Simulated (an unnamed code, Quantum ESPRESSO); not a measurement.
# RbSrCl3 (Pm-3m): zone-centre phonons, part 3 of 4

Which modes does RbSrCl3 (Pm-3m) have at the zone centre?

Quantum ESPRESSO 7.5; DFT PBEsol, scalar-relativistic, plane waves, PseudoDojo norm-conserving pseudopotentials.

So far, highest optical zone-centre mode (no LO-TO term) (cm⁻¹): step 6 (zone-centre analysis) 249. The relaxed cell has a = 5.588 Å (conventional setting).

## (7) Sum rules set otherwise: a sum rule for molecules or wires on a crystal

This rule also removes rotations, which suits molecules and not a crystal; it is tried to see the harm.

Input file dynmat.in:

```
&INPUT
  fildyn = 'g.dyn'
  asr    = 'zero-dim'
  fileig = 'dynmat.eig'
  lperm  = .true.
/
```

Launch:

```sh
> dynmat.x -in dynmat.in > dynmat.out
```

What it wrote:

```text
[banner, memory and clock lines left out]
Program DYNMAT v.7.5

     Reading Dynamical Matrix from file g.dyn
     ...Force constants read
     ...epsilon and Z* read
     Acoustic Sum Rule: || Z*(ASR) - Z*(orig)|| =    6.208723E-01
     Acoustic Sum Rule: ||dyn(ASR) - dyn(orig)||=    3.446496E-02
     A direction for q was not specified:TO-LO splitting will be absent

     Polarizability (A^3 units)
     multiply by 0.662935 for Clausius-Mossotti correction
        21.177117    0.000000    0.000000
         0.000000   21.177117    0.000000
         0.000000    0.000000   21.177117

     IR activities are in (D/A)^2/amu units

# mode   [cm-1]    [THz]      IR
    1    -44.60   -1.3370    1.3598
    2    -42.80   -1.2830    1.1644
    3    -42.80   -1.2830    1.1644
    4     -0.00   -0.0000    0.0000
    5     -0.00   -0.0000    0.0000
    6     -0.00   -0.0000    0.0000
    7      0.00    0.0000    0.0000
    8      0.00    0.0000    0.0000
    9      0.00    0.0000    0.0000
   10     43.23    1.2961    0.6388
   11     43.23    1.2961    0.6388
   12     71.07    2.1307    0.4797
   13    244.76    7.3376    3.3231
   14    244.76    7.3376    3.3231
   15    248.26    7.4427    3.5291

Electronic dielectric permittivity tensor (relative, adimensional)
         2.525329    0.000000    0.000000
         0.000000    2.525329    0.000000
         0.000000    0.000000    2.525329

 ... with zone-center polar mode contributions
         6.382939   -0.998330   -0.998330
        -0.998330    6.382939   -0.998330
        -0.998330   -0.998330    6.382939

[end of the log left out, with the tail of the file of modes that dynmat.x writes under the same name]
```

The program raised no error, yet the settings are not those of a careful run.

The fault: a sum rule for molecules or wires on a crystal; 3 optical modes are projected out to zero frequency, as if they were rotations.

For a crystal the rule has to be 'simple' or 'crystal'.

Zone-centre frequencies as printed; negative means imaginary. Modes:

| mode | frequency (cm⁻¹) |
| --- | --- |
| 1 | -44.6 |
| 2 | -42.8 |
| 3 | -42.8 |
| 4 | 0 |
| 5 | 0 |
| 6 | 0 |
| 7 | 0 |
| 8 | 0 |
| 9 | 0 |
| 10 | 43.23 |
| 11 | 43.23 |
| 12 | 71.07 |
| 13 | 244.8 |
| 14 | 244.8 |
| 15 | 248.3 |

## (8) Sum rules set otherwise (asr no)

Without the rule the raw error of the acoustic modes shows.

Input file dynmat.in:

```
&INPUT
  fildyn = 'g.dyn'
  asr    = 'no'
  fileig = 'dynmat.eig'
  lperm  = .true.
/
```

Launch:

```sh
> dynmat.x -in dynmat.in > dynmat.out
```

What it wrote:

```text
[banner, memory and clock lines left out]
Program DYNMAT v.7.5

     Reading Dynamical Matrix from file g.dyn
     ...Force constants read
     ...epsilon and Z* read
     A direction for q was not specified:TO-LO splitting will be absent

     Polarizability (A^3 units)
     multiply by 0.662935 for Clausius-Mossotti correction
        21.177117    0.000000    0.000000
         0.000000   21.177117    0.000000
         0.000000    0.000000   21.177117

     IR activities are in (D/A)^2/amu units

# mode   [cm-1]    [THz]      IR
    1    -45.21   -1.3552    1.3686
    2    -45.21   -1.3552    1.3686
    3    -45.21   -1.3552    1.3686
    4    -29.81   -0.8937    0.0000
    5    -29.81   -0.8937    0.0000
    6    -29.81   -0.8937    0.0000
    7    -12.91   -0.3871    0.0026
    8    -12.91   -0.3871    0.0026
    9    -12.91   -0.3871    0.0026
   10     71.00    2.1284    0.4764
   11     71.00    2.1284    0.4764
   12     71.00    2.1284    0.4764
   13    248.20    7.4409    3.5299
   14    248.20    7.4409    3.5299
   15    248.20    7.4409    3.5299

Electronic dielectric permittivity tensor (relative, adimensional)
         2.525329    0.000000    0.000000
         0.000000    2.525329    0.000000
         0.000000    0.000000    2.525329

 ... with zone-center polar mode contributions
         4.381173   -0.000000    0.000000
        -0.000000    4.381173    0.000000
         0.000000    0.000000    4.381173

[end of the log left out, with the tail of the file of modes that dynmat.x writes under the same name]
```

Read from the output:

| Item | Value |
| --- | --- |
| highest optical zone-centre mode (no LO-TO term) | 248.2 cm⁻¹ |
| lowest optical zone-centre mode | -45.21 cm⁻¹ |

Zone-centre frequencies as printed; negative means imaginary. Modes:

| mode | frequency (cm⁻¹) |
| --- | --- |
| 1 | -45.21 |
| 2 | -45.21 |
| 3 | -45.21 |
| 4 | -29.81 |
| 5 | -29.81 |
| 6 | -29.81 |
| 7 | -12.91 |
| 8 | -12.91 |
| 9 | -12.91 |
| 10 | 71 |
| 11 | 71 |
| 12 | 71 |
| 13 | 248.2 |
| 14 | 248.2 |
| 15 | 248.2 |

Against the first rule no mode moves by more than 13.0 cm⁻¹.

## (9) The LO-TO splitting (1 0 0)

A longitudinal polar mode sets up a macroscopic field that stiffens it; the term hangs on the direction from which q goes to zero.

Input file dynmat.in:

```
&INPUT
  fildyn = 'g.dyn'
  asr    = 'simple'
  fileig = 'dynmat.eig'
  q(1)   = 1.0
  q(2)   = 0.0
  q(3)   = 0.0
/
```

Launch:

```sh
> dynmat.x -in dynmat.in > dynmat.out
```

What it wrote:

```text
[banner, memory and clock lines left out]
Program DYNMAT v.7.5

     Reading Dynamical Matrix from file g.dyn
     ...Force constants read
     ...epsilon and Z* read

     Polarizability (A^3 units)
     multiply by 0.662935 for Clausius-Mossotti correction
        21.177117    0.000000    0.000000
         0.000000   21.177117    0.000000
         0.000000    0.000000   21.177117

     IR activities are in (D/A)^2/amu units

# mode   [cm-1]    [THz]      IR
    1    -43.18   -1.2946    1.3452
    2    -43.18   -1.2946    1.3452
    3    -23.38   -0.7008    0.0000
    4    -23.38   -0.7008    0.0000
    5    -23.38   -0.7008    0.0000
    6     -0.00   -0.0000    0.0000
    7     -0.00   -0.0000    0.0000
    8      0.00    0.0000    0.0000
    9     38.78    1.1626    0.2743
   10     72.33    2.1684    0.5010
   11     72.33    2.1684    0.5010
   12     93.17    2.7933    0.7699
   13    248.79    7.4587    3.5224
   14    248.79    7.4587    3.5224
   15    284.73    8.5358    4.3244

[end of the log left out, with the tail of the file of modes that dynmat.x writes under the same name]
```

Numbers from this step:

| Property | Result |
| --- | --- |
| highest mode moved by the LO-TO term | 284.7 cm⁻¹ |

Zone-centre frequencies as printed; negative means imaginary. Modes:

| mode | frequency (cm⁻¹) |
| --- | --- |
| 1 | -43.18 |
| 2 | -43.18 |
| 3 | -23.38 |
| 4 | -23.38 |
| 5 | -23.38 |
| 6 | 0 |
| 7 | 0 |
| 8 | 0 |
| 9 | 38.78 |
| 10 | 72.33 |
| 11 | 72.33 |
| 12 | 93.17 |
| 13 | 248.8 |
| 14 | 248.8 |
| 15 | 284.7 |

The field moves 3 modes; the highest of them now lies at 285 cm⁻¹, where the highest that moved away lay at 249.

[end of part 3 of 4]

[Host names and launcher messages were left out of these logs when they were recorded.]

[Logs are printed without paths, hosts, clocks, repeated set-up lines and the standing remarks that a program may print on its own settings, such as how far it seeks lower states.]

[Hosts, paths, dates, database ids (printed as entryN), source tags and the programs' standing remarks are cut or masked in the printed files.]
